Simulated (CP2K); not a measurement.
# Inner-shell spectrum of vinylacetaldehyde

Aim: the absorption lines of gas-phase vinylacetaldehyde (C K edge), atom by atom, and how they depend on functional, basis and the core-level correction.

Calculated with CP2K 2026.2; linear-response TDDFT with core-valence separation, all-electron GAPW.

Report form: the programs' logs are mostly left out.

## 1. Set-up

Bond lengths: C1–C2 1.339 Å, C2–C3 1.498 Å, C3–C4 1.509 Å, C4–O5 1.228 Å, C1–H6 1.086 Å, C1–H7 1.087 Å, C2–H8 1.090 Å, C3–H9 1.095 Å, C3–H10 1.095 Å, C4–H11 1.104 Å. Angles: C1–C2–C3 124.3°, C1–C2–H8 119.0°, C3–C2–H8 116.6°, C2–C1–H6 122.1°, C2–C1–H7 120.6°, H6–C1–H7 117.3°, C2–C3–C4 108.8°, C2–C3–H9 112.6°, C2–C3–H10 109.9°, C4–C3–H9 108.3°, C4–C3–H10 109.1°, H9–C3–H10 108.0°, C3–C4–O5 123.6°, C3–C4–H11 115.6°.

## 2. Relaxing the start structure

The start structure is a rough guess, built from the bonding pattern.

Input file run.inp:

```
&GLOBAL
  PROJECT mol
  RUN_TYPE GEO_OPT
  PRINT_LEVEL LOW
  PREFERRED_DIAG_LIBRARY SCALAPACK
&END GLOBAL
&MOTION
  &GEO_OPT
    OPTIMIZER BFGS
    MAX_ITER 60
    MAX_FORCE 6.0E-4
    MAX_DR 6.0E-3
    RMS_DR 3.0E-3
  &END GEO_OPT
&END MOTION
&FORCE_EVAL
  &DFT
    BASIS_SET_FILE_NAME BASIS_MOLOPT_UZH
    POTENTIAL_FILE_NAME POTENTIAL_UZH
    CHARGE 0
    &MGRID
      CUTOFF 320
      REL_CUTOFF 40
    &END MGRID
    &SCF
      EPS_SCF 1.0E-6
      MAX_SCF 60
    &END SCF
    &XC
      &XC_FUNCTIONAL PBE
      &END XC_FUNCTIONAL
    &END XC
  &END DFT
  &SUBSYS
    &CELL
      ABC 13 13 13
      PERIODIC XYZ
    &END CELL
    &TOPOLOGY
      &CENTER_COORDINATES
      &END CENTER_COORDINATES
    &END TOPOLOGY
    &COORD
      C    -1.818900   -0.159000    0.125500
      C    -0.659400    0.061000   -0.507700
      C     0.575900    0.592600    0.152300
      C     1.652200   -0.463100    0.093800
      O     2.611300   -0.415300   -0.671500
      H    -1.943000    0.037700    1.186100
      H    -2.681300   -0.539600   -0.414900
      H    -0.593100   -0.144000   -1.575800
      H     0.411500    0.856800    1.201800
      H     0.923100    1.488800   -0.371800
      H     1.521500   -1.315900    0.782400
    &END COORD
    &KIND C
      BASIS_SET TZV2P-MOLOPT-PBE-GTH-q4
      POTENTIAL GTH-PBE-q4
    &END KIND
    &KIND O
      BASIS_SET TZV2P-MOLOPT-PBE-GTH-q6
      POTENTIAL GTH-PBE-q6
    &END KIND
    &KIND H
      BASIS_SET TZV2P-MOLOPT-PBE-GTH-q1
      POTENTIAL GTH-PBE-q1
    &END KIND
  &END SUBSYS
&END FORCE_EVAL
```

The run is started by

```sh
OMP_NUM_THREADS=2 cp2k.psmp -i run.inp -o run.out
```

Run time: 4.7 min. Hardware: 2 threads of Arm Neoverse V1, shared host; peak memory 1.2 GiB.

The optimisation converged. Bond lengths (Å): C1–C2 1.337, C2–C3 1.508, C3–C4 1.520, C4–O5 1.219, C–H 1.090 to 1.119.

## 3. C K edge, PBEh(45%), aug-cc-pVDZ

One atom of each bonding pattern is excited: C1 (bonded to C and 2 H), C2 (bonded to 2 C and H), C3 (bonded to 2 C and 2 H) and C4 (bonded to C, O and H).

Input file run.inp:

```
&GLOBAL
  PROJECT mol
  RUN_TYPE ENERGY
  PRINT_LEVEL LOW
  PREFERRED_DIAG_LIBRARY SCALAPACK
&END GLOBAL
&FORCE_EVAL
  &DFT
    BASIS_SET_FILE_NAME EMSL_BASIS_SETS
    POTENTIAL_FILE_NAME POTENTIAL
    AUTO_BASIS RI_XAS MEDIUM
    CHARGE 0
    &MGRID
      CUTOFF 300
      REL_CUTOFF 50
      NGRIDS 5
    &END MGRID
    &QS
      METHOD GAPW
    &END QS
    &POISSON
      PERIODIC NONE
      PSOLVER WAVELET
    &END POISSON
    &SCF
      SCF_GUESS ATOMIC
      EPS_SCF 1.0E-07
      MAX_SCF 60
    &END SCF
    &XC
      &XC_FUNCTIONAL
        &HYB_GGA_XC_PBEH
          _BETA 0.45
        &END HYB_GGA_XC_PBEH
      &END XC_FUNCTIONAL
      &HF
        FRACTION 0.45
        &MEMORY
          MAX_MEMORY 4800
        &END MEMORY
      &END HF
    &END XC
    &XAS_TDP
      &DONOR_STATES
        DEFINE_EXCITED BY_INDEX
        ATOM_LIST 1 2 3 4
        STATE_TYPES 1s 1s 1s 1s
        N_SEARCH 5
        LOCALIZE
      &END DONOR_STATES
      TAMM_DANCOFF T
      N_EXCITED 30
      GRID C 150 200
      &KERNEL
        RI_REGION 3
        &XC_FUNCTIONAL
          &HYB_GGA_XC_PBEH
            _BETA 0.45
          &END HYB_GGA_XC_PBEH
        &END XC_FUNCTIONAL
        &EXACT_EXCHANGE
          FRACTION 0.45
        &END EXACT_EXCHANGE
      &END KERNEL
    &END XAS_TDP
    &LOCALIZE
    &END LOCALIZE
  &END DFT
  &SUBSYS
    &CELL
      ABC 14 14 14
      PERIODIC NONE
    &END CELL
    &TOPOLOGY
      &CENTER_COORDINATES
      &END CENTER_COORDINATES
    &END TOPOLOGY
    &COORD
      C    -1.812499   -0.175532    0.121220
      C    -0.666187    0.090291   -0.514189
      C     0.584148    0.618284    0.142431
      C     1.650933   -0.464191    0.103737
      O     2.608117   -0.461125   -0.651552
      H    -1.928552    0.003204    1.191760
      H    -2.677727   -0.566639   -0.413711
      H    -0.585149   -0.103563   -1.587190
      H     0.375734    0.879022    1.191243
      H     0.970961    1.499621   -0.387963
      H     1.480220   -1.319371    0.804214
    &END COORD
    &KIND C
      BASIS_SET aug-cc-pVDZ
      POTENTIAL ALL
    &END KIND
    &KIND O
      BASIS_SET aug-cc-pVDZ
      POTENTIAL ALL
    &END KIND
    &KIND H
      BASIS_SET aug-cc-pVDZ
      POTENTIAL ALL
    &END KIND
  &END SUBSYS
&END FORCE_EVAL
```

Run time: 91 s. Hardware: 2 threads; peak memory 1.9 GiB.

169 basis functions. The leading line of an atom is its first one with 35 % of the strongest within 2.5 eV of its lowest line over the strength cut. The first lines with a strength over 0.0015, states within 0.01 eV together:

| atom | energy (eV) | states | strength, one atom |
| --- | --- | --- | --- |
| C1 (bonded to C and 2 H) | 280.89 | 1 | 0.0500 |
|  | 284.14 | 1 | 0.0067 |
|  | 284.48 | 1 | 0.0119 |
|  | 284.72 | 1 | 0.0065 |
|  | 285.35 | 1 | 0.0032 |
|  | 286.04 | 1 | 0.0053 |
|  | 286.16 | 1 | 0.0021 |
| C2 (bonded to 2 C and H) | 281.27 | 1 | 0.0516 |
|  | 283.97 | 1 | 0.0115 |
|  | 284.74 | 1 | 0.0137 |
|  | 285.87 | 1 | 0.0020 |
|  | 286.45 | 1 | 0.0022 |
|  | 286.53 | 1 | 0.0020 |
|  | 287.23 | 1 | 0.0032 |
| C3 (bonded to 2 C and 2 H) | 284.30 | 1 | 0.0027 |
|  | 284.47 | 1 | 0.0132 |
|  | 284.91 | 1 | 0.0179 |
|  | 285.78 | 1 | 0.0034 |
|  | 286.04 | 1 | 0.0074 |
|  | 286.18 | 1 | 0.0069 |
|  | 286.64 | 1 | 0.0030 |
| C4 (bonded to C, O and H) | 281.60 | 1 | 0.0690 |
|  | 286.70 | 1 | 0.0155 |
|  | 286.91 | 1 | 0.0087 |
|  | 287.58 | 1 | 0.0016 |
|  | 288.83 | 1 | 0.0033 |
|  | 288.97 | 1 | 0.0051 |
|  | 289.29 | 1 | 0.0050 |

On this uncorrected scale the thresholds (GW2X ionisation energy less its shift, from the run below) lie at C1 286.2, C2 286.7, C3 286.5 and C4 288.7 eV; lines above them are discretised continuum.

Broadened with Gaussians of full width 0.5 eV, alike atoms added (oscillator strength per eV; rows of zeros left out):

```csv
E (eV),sum,C1,C2,C3
280.25,0.001,0.001,0.000,0.000
280.50,0.017,0.017,0.000,0.000
280.75,0.080,0.075,0.005,0.000
281.00,0.129,0.082,0.044,0.000
281.25,0.152,0.023,0.096,0.000
281.50,0.170,0.002,0.053,0.000
281.75,0.109,0.000,0.007,0.000
282.00,0.023,0.000,0.000,0.000
282.25,0.001,0.000,0.000,0.000
283.50,0.002,0.000,0.002,0.000
283.75,0.015,0.002,0.012,0.000
284.00,0.037,0.012,0.021,0.004
284.25,0.055,0.025,0.011,0.020
284.50,0.080,0.032,0.015,0.033
284.75,0.084,0.022,0.026,0.036
285.00,0.053,0.008,0.013,0.032
285.25,0.020,0.007,0.003,0.010
285.50,0.014,0.007,0.002,0.005
285.75,0.025,0.006,0.004,0.014
286.00,0.045,0.014,0.004,0.027
286.25,0.048,0.017,0.005,0.022
286.50,0.059,0.017,0.009,0.011
286.75,0.079,0.020,0.009,0.009
287.00,0.082,0.029,0.009,0.018
287.25,0.082,0.019,0.017,0.039
287.50,0.075,0.007,0.019,0.045
287.75,0.062,0.004,0.011,0.040
288.00,0.056,0.005,0.011,0.035
288.25,0.042,0.008,0.013,0.019
288.50,0.039,0.007,0.013,0.015
288.75,0.053,0.003,0.011,0.027
289.00,0.054,0.002,0.007,0.027
289.25,0.042,0.005,0.003,0.016
289.50,0.051,0.007,0.006,0.021
289.75,0.058,0.004,0.013,0.027
290.00,0.050,0.003,0.013,0.021
290.25,0.036,0.003,0.014,0.012
290.50,0.023,0.002,0.007,0.006
290.75,0.022,0.003,0.002,0.004
291.00,0.023,0.004,0.003,0.002
291.25,0.025,0.002,0.005,0.004
```

## 4. GW2X correction, C K edge

Changed: GW2X switched on. The orbitals of the earlier run with this functional and basis are copied in, so most of the SCF is skipped.

run.inp, as its differences from that of step 3:

```diff
@@ -25,3 +25,3 @@
     &SCF
-      SCF_GUESS ATOMIC
+      SCF_GUESS RESTART
       EPS_SCF 1.0E-07
@@ -64,2 +64,4 @@
       &END KERNEL
+      &GW2X
+      &END GW2X
     &END XAS_TDP
```

Run time: 34 s. Hardware: 2 threads; peak memory 2 GiB.

The closing ENERGY line (-229.810 Ha) differs from the SCF total energy (-230.995 Ha); it is printed after the GW2X step and isn't used here.

Against PBEh(45%) in aug-cc-pVDZ, the leading lines move by +6.16 eV (C1, to 287.05), +5.89 eV (C2, to 287.16), +6.16 eV (C3, to 290.63) and +6.80 eV (C4, to 288.40).

```
atom  GW2X shift (eV)  core ionisation energy (eV)  leading line (eV)  term value (eV)
  C1             6.15                       292.40             287.05             5.35
  C2             5.89                       292.54             287.16             5.38
  C3             6.16                       292.69             290.63             2.06
  C4             6.80                       295.53             288.40             7.13
```

## 5. Another basis, C K edge

Changed: basis from aug-cc-pVDZ to 6-31G*.

run.inp, as its differences from that of step 3:

```diff
@@ -91,3 +91,3 @@
     &KIND C
-      BASIS_SET aug-cc-pVDZ
+      BASIS_SET 6-31G*
       POTENTIAL ALL
@@ -95,3 +95,3 @@
     &KIND O
-      BASIS_SET aug-cc-pVDZ
+      BASIS_SET 6-31G*
       POTENTIAL ALL
@@ -99,3 +99,3 @@
     &KIND H
-      BASIS_SET aug-cc-pVDZ
+      BASIS_SET 6-31G*
       POTENTIAL ALL
```

The job ended after 49 s (2 threads; peak memory 1.5 GiB).

Against PBEh(45%) in aug-cc-pVDZ, the leading lines move by -0.02 eV (C1, to 280.87), +0.04 eV (C2, to 281.31) and +0.02 eV (C4, to 281.62). For C3 the rule picks another line of the list in the two runs, so no shift is given. The next line of C1 over the strength cut lies 3.84 eV higher, against 3.25.

```
                      atom  energy (eV)  states  strength, one atom
  C1 (bonded to C and 2 H)       280.87       1              0.0498
                                 284.71       1              0.0055
                                 285.75       1              0.0223
                                 285.88       1              0.0296
  C2 (bonded to 2 C and H)       281.31       1              0.0506
                                 284.14       1              0.0132
                                 285.99       1              0.0299
                                 287.86       1              0.0139
C3 (bonded to 2 C and 2 H)       285.53       1              0.0391
                                 286.01       1              0.0351
                                 287.32       1              0.0344
                                 287.91       1              0.0095
 C4 (bonded to C, O and H)       281.62       1              0.0685
                                 287.17       1              0.0089
                                 288.03       1              0.0347
                                 290.04       2              0.0052
```

## 6. Another input, C K edge

In this try the input is made faulty on purpose, to show what that does.

run.inp, as its differences from that of step 3:

```diff
@@ -27,3 +27,3 @@
       EPS_SCF 1.0E-07
-      MAX_SCF 60
+      MAX_SCF 3
     &END SCF
```

It took 22 s on 2 threads; peak memory 1.8 GiB.

The run stopped without converging, so none of its numbers is a property of the system.

The fault put into the input: the SCF is cut at three steps.

## 7. The C K edge level by level

```csv
level,exact exchange (%),C1 (eV),C2 (eV),C3 (eV),C4 (eV)
PBEh(45%),45,280.89,281.27,284.47*,281.60
PBEh(45%) + GW2X,45,287.05,287.16,290.63*,288.40
```

Leading lines; a star marks one with a weaker line over the strength cut below it.

## 8. Outcome

- C 1s ionisation energy, PBEh(45%) + GW2X: C1 292.40, C2 292.54, C3 292.69 and C4 295.53 eV
- C K edge, leading lines, PBEh(45%) + GW2X: C1 287.05 eV, C2 287.16 eV, C3 290.63 eV and C4 288.40 eV

What this shows: At PBEh(45%) + GW2X the leading lines run from C1 (bonded to C and 2 H) to C3 (bonded to 2 C and 2 H) over 3.58 eV. Not shown: BHandHLYP at the C K edge, which gave a spurious low root or one that runs against the share of exact exchange. Lines are vertical, at one geometry, with no vibrational structure. GW2X ionisation energies and lines can be off by 1 to 2 eV either way, and a good line position may hide errors that cancel. These values hold no scalar relativity, about 0.1 eV for C 1s. Rydberg lines, and the discretised continuum above threshold, depend on the basis and the box.

[Logs are printed without paths, hosts, clocks, repeated set-up lines and the standing remarks that a program may print on its own settings, such as how far it seeks lower states.]

[Hosts, paths, dates, database ids (printed as entryN), source tags and the programs' standing remarks are cut or masked in the printed files.]
